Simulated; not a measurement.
**linear Sb chain: one bond drawn out**

How fast does the current decay across a gap in a linear Sb chain?

Program: an electronic-structure code. Level of theory: DFT LDA, plane waves, PAW; relaxation of a chain's period, in the first sound run; inputs show where later runs differ. Results are calculated unless marked as measured.

## (1) Set-up

The cell holds 1 atom: 1 Sb. Its edges and angles: a = 7.500 Å, b = 7.500 Å, c = 2.585 Å, α = 90.0°, β = 90.0°, γ = 90.0°. Vacuum lies along a and b. The structure's axis is c.

## (2) Relaxation of atoms and period

Band widths follow the bond lengths, so the chain is relaxed first. The atoms and the third cell vector are free; the box across stays fixed as vacuum. Moments are seeded so that a magnetic state can form if it lies lower. A Fermi-Dirac smearing is set since the result may be a metal. The pressure printed is a third of the stress's trace over the whole box, vacuum included; only the stress along the axis is relaxed.

input.yaml reads:

```yaml
crystal:
  lattice:
    - [7.5, 0.0, 0.0]
    - [0.0, 7.5, 0.0]
    - [0.0, 0.0, 2.5854]
  atoms:
    - { symbol: Sb, position: [0.5, 0.5, 0.0], spin: 0.3 }
magnetization:
  spin_polarized: true
kpoints:
  mp_grid: { grid: [1, 1, 31] }
scf:
  occupations: { method: fermi_dirac, width: 0.05 }
hamiltonian:
  xc: lda
relax:
  cell: { fix: [a, b, alpha, beta, gamma] }
  max_steps: 60
```

Started as:

```console
dft run input.yaml --threads 4 --pin off --max-ram 8192MiB --backend cpu --events-out ev --progress --plain --runs-dir out
```

Numbers of over 12 decimals in the logs are rounded to 6 here.

The log of the run:

```text
Engine: dft, x86_64-unknown-linux-gnu
Pseudopotentials: kind: paw
Pseudopotential: Sb, paw, valence charge 15, recommended cutoff 420 eV (normal), Sb.paw
Functional definition: SPW92
  exchange = slater_x
  correlation = pw_c
Crystal: 1 atoms, lattice volume = 145.429 Å³
Basis set: ecut = 420 eV, 2857 PW (Γ)
Bands: 12, of which v1, the nominal top of the filled ones, is band 8 counted from 1 (7 counted from 0)
Symmetry: 16 space group operations
Space group: P4/mmm (ITA 123), of the structure as read, at distance tolerance 5.3e-5 Å
Magnetic group: BNS 123.339 (UNI 999), of the structure as read, at distance tolerance 5.3e-5 Å
k-points: 16 of 31
Non-local potential: Sb, projectors of the file, l = 0: 2, l = 1: 2, l = 2: 2, l = 3: 2
PAW form: soft (Blöchl's): semilocal exchange-correlation on the pseudo side does not see the compensation charge
PAW frozen core: Sb, regenerated for the run's functional, and the local potential with it (the file was generated under x = pbe(κ = 0.804, μ = 0.219515), c = pbe(β = 0.066725))
PAW one-centre angular grid: Sb, 590 points (default); XC on 64 Gauss nodes
Initial density: superposition of atomic densities (neutral atoms: chi_scale 0, normalization atom)
Starting moments: Σ|m| = 0.3 μB on 1 of 1 site
Initial wavefunctions: pseudopotential atomic-orbital guess
Functional: x = slater, c = lda
iter 1 solved again at ethr=7.09e-4 eV; its pass at ethr=3.10e-3 eV (dr2=1.06e-1 eV) is discarded
SCF iter   1: F=—  HF=-6334.343706 eV  |F-HF|=—  |Δ(HF+E_count)|=         —  Δρ=8.60e-3 (↑8.60e-3 ↓6.94e-3)  dr2=1.10e-1  dr2_m=6.75e-2  M=0.051 μB ∫|m|=0.051 μB  β_m=0.30  ethr=7.09e-4  ⟨swp⟩=1.1  Hψ=3443  notcnv=0
preconditioner: auto → LDOS  [metal: Δε(μ)=0.077 eV  Ē_g=9.777 eV  σ=0.050 eV  W_gap=0.35  n_scr=12 (ndim 8)  ℏωp=6.9 eV  f_vac=0.630  D(μ)=1.21/eV (n_scr^D=8)]
spin=Collinear: LDOS preconditioning applied to the charge; magnetization (m = ρ↑ − ρ↓) channel mixes plain (no charge-response kernel on spin).
SCF iter   2: F=—  HF=-6334.322337 eV  |F-HF|=—  |Δ(HF+E_count)|=   2.14e-2  Δρ=5.75e-3 (↑5.75e-3 ↓5.14e-3)  dr2=5.23e-2  dr2_m=3.40e-2  M=0.038 μB ∫|m|=0.038 μB  β_m=0.30  ethr=7.09e-4  ⟨swp⟩=1.4  Hψ=401  notcnv=0
SCF iter   3: F=—  HF=-6334.305507 eV  |F-HF|=—  |Δ(HF+E_count)|=   1.68e-2  Δρ=4.02e-3 (↑3.24e-3 ↓4.02e-3)  dr2=4.48e-3  dr2_m=1.70e-2  M=0.030 μB ∫|m|=0.030 μB  β_m=0.30  ethr=3.48e-4  ⟨swp⟩=3.0  Hψ=670  notcnv=0
SCF iter   4: F=—  HF=-6334.305984 eV  |F-HF|=—  |Δ(HF+E_count)|=   4.77e-4  Δρ=2.62e-3 (↑2.62e-3 ↓2.47e-3)  dr2=5.50e-4  dr2_m=8.55e-3  M=0.024 μB ∫|m|=0.024 μB  β_m=0.30  ethr=2.99e-5  ⟨swp⟩=2.5  Hψ=753  notcnv=0
SCF iter   5: F=—  HF=-6334.306524 eV  |F-HF|=—  |Δ(HF+E_count)|=   5.39e-4  Δρ=1.88e-3 (↑1.88e-3 ↓1.72e-3)  dr2=8.98e-5  dr2_m=4.30e-3  M=0.020 μB ∫|m|=0.020 μB  β_m=0.30  ethr=3.67e-6  ⟨swp⟩=2.0  Hψ=479  notcnv=0
SCF iter   6: F=—  HF=-6334.306858 eV  |F-HF|=—  |Δ(HF+E_count)|=   3.35e-4  Δρ=1.28e-3 (↑1.27e-3 ↓1.28e-3)  dr2=7.41e-6  dr2_m=2.16e-3  M=0.016 μB ∫|m|=0.016 μB  β_m=0.30  ethr=5.99e-7  ⟨swp⟩=2.2  Hψ=598  notcnv=0
SCF iter   7: F=—  HF=-6334.307060 eV  |F-HF|=—  |Δ(HF+E_count)|=   2.02e-4  Δρ=9.11e-4 (↑9.00e-4 ↓9.11e-4)  dr2=1.91e-6  dr2_m=1.09e-3  M=0.013 μB ∫|m|=0.013 μB  β_m=0.30  ethr=4.94e-8  ⟨swp⟩=1.8  Hψ=447  notcnv=0
Mixer restart at iter 7: flushing history
spin-set hold released at iteration 7 (site moments contracting): the magnetisation degrees of freedom join the quasi-Newton model from the next iteration; the mixer history was flushed
SCF iter   8: F=—  HF=-6334.307165 eV  |F-HF|=—  |Δ(HF+E_count)|=   1.04e-4  Δρ=6.48e-4 (↑6.42e-4 ↓6.48e-4)  dr2=9.33e-7  dr2_m=5.54e-4  M=0.011 μB ∫|m|=0.011 μB  β_m=0.65  ethr=1.27e-8  ⟨swp⟩=2.2  Hψ=518  notcnv=0
SCF iter   9: F=—  HF=-6334.307301 eV  |F-HF|=—  |Δ(HF+E_count)|=   1.36e-4  Δρ=3.71e-5 (↑3.56e-5 ↓3.71e-5)  dr2=2.95e-8  dr2_m=1.76e-6  M=0.003 μB ∫|m|=0.003 μB  β_m=0.82  ethr=6.67e-10  ⟨swp⟩=3.4  Hψ=1546  notcnv=0
SCF iter  10: F=—  HF=-6334.307305 eV  |F-HF|=—  |Δ(HF+E_count)|=   4.34e-6  Δρ=1.81e-5 (↑1.74e-5 ↓1.81e-5)  dr2=3.50e-9  dr2_m=4.18e-7  M=0.001 μB ∫|m|=0.001 μB  β_m=0.91  ethr=1.96e-10  ⟨swp⟩=4.5  Hψ=1185  notcnv=0
SCF iter  11: F=—  HF=-6334.307306 eV  |F-HF|=—  |Δ(HF+E_count)|=   1.39e-6  Δρ=1.11e-6 (↑1.11e-6 ↓1.11e-6)  dr2=2.67e-9  dr2_m=6.24e-10  M=0.000 μB ∫|m|=0.000 μB  β_m=0.86  ethr=2.33e-11  ⟨swp⟩=4.5  Hψ=1155  notcnv=0
SCF iter  12: F=—  HF=-6334.307306 eV  |F-HF|=—  |Δ(HF+E_count)|=  6.94e-10  Δρ=2.64e-7 (↑2.64e-7 ↓2.63e-7)  dr2=2.08e-10  dr2_m=2.85e-11  M=0.000 μB ∫|m|=0.000 μB  β_m=0.82  ethr=1.78e-11  ⟨swp⟩=3.6  Hψ=1021  notcnv=0
SCF iter  13: F=-6334.307306 eV  HF=-6334.307306 eV  |F-HF|=3.64e-12  |Δ(HF+E_count)|=  3.73e-11  Δρ=5.79e-8 (↑5.79e-8 ↓3.87e-8)  dr2=7.57e-12  dr2_m=1.46e-12  M=0.000 μB ∫|m|=0.000 μB  ethr=1.39e-12  ⟨swp⟩=2.5  Hψ=788  notcnv=0
WARN: the starting moments were not kept: the SCF closed with an absolute magnetisation of 2.2e-6 μB, where they sum to 0.3 μB in size (1 site). That is at most 0.1 of that sum. Measured as dr2_m measures the in/out step, that magnetisation stands 4.5e-13 eV from none, at or under the dr2_threshold of 1.0e-7 eV: it is no larger than a step whose dr2_m would equal this threshold. The system may hold no moment; this SC [...]
SCF 1 converged in 13 iterations: F = -6334.307306 eV  dr2 = 7.57e-12
  greatest PAW one-centre occupation: 0.998 electrons in one spin orbital (limit 2), on the Sb atom at site 0 (counted from 0), in its partial waves of l = 2
relax step   1: F+E_penalty+E_count = -6334.30730628 eV  Δ(F+E_penalty+E_count) = +0.000e0 eV  max|allowed force component| = 0.000e0 eV/Å  Δτ_max = 0.0000 Å  P = +0.870 GPa  Ω = 145.429 Å³  fix = [a, b, alpha, beta, gamma]  reactions: a +0.208, b +0.208 GPa  (13 SCF iters, dr2 threshold 1.00e-7 eV, accepted)
Crystal: 1 atoms, lattice volume = 150.801 Å³
Basis set: ecut = 420 eV, 3009 PW (Γ)
Initial density: handed on by an earlier stage of this run
Starting moments: Σ|m| = 0.3 μB on 1 of 1 site; this step starts from the density that it was given
Initial wavefunctions: those handed on with the density
iter 1 solved again at ethr=1.11e-5 eV; its pass at ethr=3.10e-3 eV (dr2=1.67e-3 eV) is discarded
SCF iter   1: F=—  HF=-6334.329427 eV  |F-HF|=—  |Δ(HF+E_count)|=         —  Δρ=4.52e-4 (↑4.43e-4 ↓4.52e-4)  dr2=1.79e-3  dr2_m=5.79e-5  M=-0.004 μB ∫|m|=0.004 μB  β_m=0.30  ethr=1.11e-5  ⟨swp⟩=2.4  Hψ=3478  notcnv=0
[...]
iter 4 did not close the SCF: its close was put off for a magnetic moment that had not settled (scf_convergence_deferred on its scf_iter line)
SCF iter   4: F=-6334.330234 eV  HF=-6334.330234 eV  |F-HF|=4.91e-10  |Δ(HF+E_count)|=   2.19e-7  Δρ=3.23e-6 (↑3.11e-6 ↓3.23e-6)  dr2=1.63e-8  dr2_m=4.30e-9  M=0.000 μB ∫|m|=0.000 μB  β_m=0.58  ethr=6.67e-10  ⟨swp⟩=4.4  Hψ=1271  notcnv=0
iter 5 did not close the SCF: its close was put off for a magnetic moment that had not settled (scf_convergence_deferred on its scf_iter line)
SCF iter   5: F=-6334.330234 eV  HF=-6334.330234 eV  |F-HF|=1.01e-9  |Δ(HF+E_count)|=   4.52e-9  Δρ=1.15e-6 (↑1.15e-6 ↓1.00e-6)  dr2=9.76e-10  dr2_m=1.09e-9  M=0.000 μB ∫|m|=0.000 μB  β_m=0.79  ethr=1.08e-10  ⟨swp⟩=1.9  Hψ=1206  notcnv=0
iter 6 did not close the SCF: its close was put off for a magnetic moment that had not settled (scf_convergence_deferred on its scf_iter line)
SCF iter   6: F=-6334.330234 eV  HF=-6334.330234 eV  |F-HF|=2.28e-10  |Δ(HF+E_count)|=   2.21e-9  Δρ=3.88e-7 (↑3.58e-7 ↓3.88e-7)  dr2=4.35e-11  dr2_m=1.69e-10  M=0.000 μB ∫|m|=0.000 μB  β_m=0.90  ethr=6.51e-12  ⟨swp⟩=1.0  Hψ=1165  notcnv=0
SCF iter   7: F=-6334.330234 eV  HF=-6334.330234 eV  |F-HF|=1.09e-11  |Δ(HF+E_count)|=  5.44e-10  Δρ=7.44e-8 (↑7.44e-8 ↓6.85e-8)  dr2=2.11e-12  dr2_m=5.85e-12  M=0.000 μB ∫|m|=0.000 μB  ethr=1.00e-12  ⟨swp⟩=1.0  Hψ=1052  notcnv=0
the starting moments were not kept: the SCF closed with an absolute magnetisation of 9.6e-6 μB, where they sum to 0.3 μB in size (1 site). That is at most 0.1 of that sum. Measured as dr2_m measures the in/out step, that magnetisation stands 8.1e-12 eV from none, at or under the dr2_threshold of 1.0e-7 eV: it is no larger than a step whose dr2_m would equal this threshold.
SCF 3 converged in 7 iterations: F = -6334.330234 eV  dr2 = 2.11e-12
relax step   3: F+E_penalty+E_count = -6334.33023356 eV  Δ(F+E_penalty+E_count) = -1.225e-3 eV  max|allowed force component| = 0.000e0 eV/Å  Δτ_max = 0.0000 Å  P = +0.080 GPa  Ω = 150.074 Å³  energy of the carried Pulay correction = -2.435e-4 eV  fix = [a, b, alpha, beta, gamma]  reactions: a +0.209, b +0.209 GPa  (7 SCF iters, dr2 threshold 1.00e-7 eV, accepted)
[...]
relax step   4: F+E_penalty+E_count = -6334.33064773 eV  Δ(F+E_penalty+E_count) = -4.142e-4 eV  max|allowed force component| = 0.000e0 eV/Å  Δτ_max = 0.0000 Å  P = +0.150 GPa  Ω = 149.298 Å³  energy of the carried Pulay correction = -2.033e-4 eV  fix = [a, b, alpha, beta, gamma]  reactions: a +0.209, b +0.209 GPa  (7 SCF iters, dr2 threshold 7.87e-8 eV, accepted)
Initial wavefunctions: pseudopotential atomic-orbital guess (no wavefunctions were taken with the density)
iter 1 solved again at ethr=6.44e-7 eV; its pass at ethr=3.10e-3 eV (dr2=9.66e-5 eV) is discarded
SCF iter   1: F=—  HF=-6334.330838 eV  |F-HF|=—  |Δ(HF+E_count)|=         —  Δρ=8.49e-6 (↑8.49e-6 ↓8.49e-6)  dr2=7.33e-8  dr2_m=3.78e-12  M=0.000 μB ∫|m|=0.000 μB  β_m=0.30  ethr=6.44e-7  ⟨swp⟩=2.9  Hψ=3756  notcnv=0
eigensolver tolerance schedule: the retry pair's looser diagonalisation over-reported the residual by 1317.36 of it (diagonalisation noise at 0.38 of the residual, at the tolerance the schedule requests for it); recorded, not acted on — ethr = c·dr2/N_el stays at c = 1.0e-1
preconditioner: auto → LDOS  [metal: Δε(μ)=0.086 eV  Ē_g=9.355 eV  σ=0.050 eV  W_gap=0.37  n_scr=12 (ndim 8)  ℏωp=6.8 eV  f_vac=0.645  D(μ)=1.65/eV (n_scr^D=8)]
spin=Collinear: LDOS preconditioning applied to the charge; magnetization (m = ρ↑ − ρ↓) channel mixes plain (no charge-response kernel on spin).
SCF iter   2: F=—  HF=-6334.330837 eV  |F-HF|=—  |Δ(HF+E_count)|=   1.38e-6  Δρ=5.82e-6 (↑5.82e-6 ↓5.82e-6)  dr2=3.09e-8  dr2_m=2.60e-12  M=0.000 μB ∫|m|=0.000 μB  β_m=0.58  ethr=4.88e-10  ⟨swp⟩=2.2  Hψ=650  notcnv=0
SCF iter   3: F=—  HF=-6334.330837 eV  |F-HF|=—  |Δ(HF+E_count)|=   4.90e-8  Δρ=6.44e-7 (↑6.44e-7 ↓6.44e-7)  dr2=3.82e-10  dr2_m=6.69e-13  M=0.000 μB ∫|m|=0.000 μB  β_m=0.63  ethr=2.06e-10  ⟨swp⟩=2.0  Hψ=602  notcnv=0
SCF iter   4: F=-6334.330837 eV  HF=-6334.330837 eV  |F-HF|=1.18e-11  |Δ(HF+E_count)|=  8.05e-10  Δρ=8.25e-8 (↑8.00e-8 ↓8.25e-8)  dr2=7.33e-12  dr2_m=2.44e-13  M=0.000 μB ∫|m|=0.000 μB  ethr=1.00e-12  ⟨swp⟩=4.9  Hψ=1792  notcnv=0
the starting moments were not kept: the SCF closed with an absolute magnetisation of 1.6e-6 μB, where they sum to 0.3 μB in size (1 site). That is at most 0.1 of that sum. Measured as dr2_m measures the in/out step, that magnetisation stands 2.2e-13 eV from none, at or under the dr2_threshold of 1.0e-11 eV: it is no larger than a step whose dr2_m would equal this threshold.
SCF 5 converged in 4 iterations: F = -6334.330837 eV  dr2 = 7.33e-12
relax step   5: F+E_penalty+E_count = -6334.33083666 eV  Δ(F+E_penalty+E_count) = -1.889e-4 eV  max|allowed force component| = 0.000e0 eV/Å  Δτ_max = 0.0000 Å  P = +0.149 GPa  Ω = 149.298 Å³  fix = [a, b, alpha, beta, gamma]  reactions: a +0.209, b +0.209 GPa  stress off target by 2.89e-2 GPa on what of the cell is left free  SCF on the basis re-selected at this cell (its energy is not comparable with the rows above)  (4 SCF iters)
basis re-selected at this cell: Δ(F+E_penalty+E_count) = -1.889e-4 eV, ΔP = -0.001 GPa vs the last step (what re-selecting the basis moved, of the pressure what is left beyond the Pulay correction that the steps carried, after the strain that the cell walked since its last selection, with what the two solves' SCF thresholds leave and, on support functions, any second-order correction that the steps lacked; it is no measure of the basis error at this ecutwfc). This SCF's stress stands 2.89e-2 GPa from its target on what of the cell is left free (relax.cell.stress_tol is 5.00e-2 GPa) and its largest allowed force component is 0.00e0 eV/Å (relax.f_tol is 1.00e-2 eV/Å): [rest of the remark cut]
SCF converged after 4 iterations
Magnetization: 0.0000 μB (7.5000 up, 7.5000 down)
Absolute magnetization: 0.0000 μB (∫|ρ↑−ρ↓|, with the PAW one-centre terms)
Spin contamination: 0.0000 ħ² per cell (⟨S²⟩ above its minimum at these occupations)
Per-site moments (μB) at R_I (Å): [(5.926061673712799e-7, 1.094853)]
Free energy (F): -6334.330837 eV
Harris-Foulkes:  -6334.330837 eV  (|F-HF|=1.18e-11)
Internal energy: -6334.318870 eV  (E = F + TS)
E sigma→0 (E₀):  -6334.324853 eV
Entropy (-TS):   -0.011967 eV (-11.967 meV/atom)
Fermi energy:    -2.096022 eV
--- Per-component energies (eV) ---
  E_band       = -340.877140
  E_kinetic    = 207.586653
  E_local      = -3420.927679  (includes V_loc(G=0)·N_el)
  E_nonlocal   = 366.270953
  E_hartree    = 1548.245267
  E_xc         = -136.415941
  E_vxc        = -95.411590  (∫ρ·V_xc dr)
  E_paw        = -4426.377731  (= ΣΔE_a)
  E_vpaw       = -494.886011  (= ΣTr[D̂ρ^β])
  E_aug_tail   = -0.000002  (compensation charges beyond the density's cutoff)
  E_ewald      = -473.259213
  E_core_change = 0.558824  (= ΣΔE_core)
  E_smearing   = -0.011967  (= −TS)
  E_closure    = -0.000000  (closes the sum)
  Σ components = -6334.330837   (vs F -6334.330837, Δ=0.00e0)
--- Forces (eV/Å), atoms counted from 1 ---
  atom   1  Sb     0.00000000     0.00000000     0.00000000
  max |Σ_I F_I| component: 1.14e-28 eV/Å
--- Stress (GPa, compression-positive) ---
        0.208572       0.000000       0.000000
        0.000000       0.208572       0.000000
        0.000000       0.000000       0.028906
  P = ⅓ Tr σ = 0.1487 GPa (1.487 kbar)
--- Relaxed structure (4 steps of the walk, 4 accepted, 1 SCFs on fresh bases) ---
  F+E_penalty+E_count = -6334.33083666 eV   max|allowed force component| = 0.000e0 eV/Å   (the final SCF, on the basis selected at the relaxed cell)
  cell:  # Å, volume = 149.2982 Å³
    - [7.5, 0.0, 0.0]
    - [0.0, 7.5, 0.0]
    - [0.0, 0.0, 2.654190]
  atoms:
    - { symbol: Sb, position: [0.5, 0.5, 0.0] }
```

The job ended after 6.4 s (4 threads of Intel Xeon Platinum 8375C at 2.90GHz (Ice Lake), shared host; peak memory 0.43 GiB).

Step by step:

```tsv
step	energy less that of the first step (eV)	largest force component (eV/Å)	pressure (GPa)	volume (Å³)
1	0.0000	0.0000	0.87	145.43
2	-0.0217	0.0000	0.02	150.80
3	-0.0229	0.0000	0.08	150.07
4	-0.0233	0.0000	0.15	149.30
5*	-0.0235	0.0000	0.15	149.30
```

Relaxation steps marked * repeat the geometry before them on a plane-wave basis chosen anew for their cell, so energy and pressure can jump there.

```tsv
cell as run	before	after	change
c (Å)	2.585	2.654	+2.7 %
```

Final coordinates:

```xyz
1
Lattice="7.5000 0.0000 0.0000 0.0000 7.5000 0.0000 0.0000 0.0000 2.6542" Properties=species:S:1:pos:R:3
Sb    3.7500    3.7500    0.0000
```

This step gave:

| Quantity | Value |
| --- | --- |
| energy at zero smearing | -6334.3249 eV |
| cell length along the wire | 2.654 Å |

The cell's length comes to 2.654 Å with no moment.

(Part 1 of 4 ends here.)

[Logs are printed without paths, hosts, clocks, repeated set-up lines and the standing remarks that a program may print on its own settings, such as how far it seeks lower states.]

[Hosts, paths, dates, database ids (printed as entryN), source tags and the programs' standing remarks are cut or masked in the printed files.]
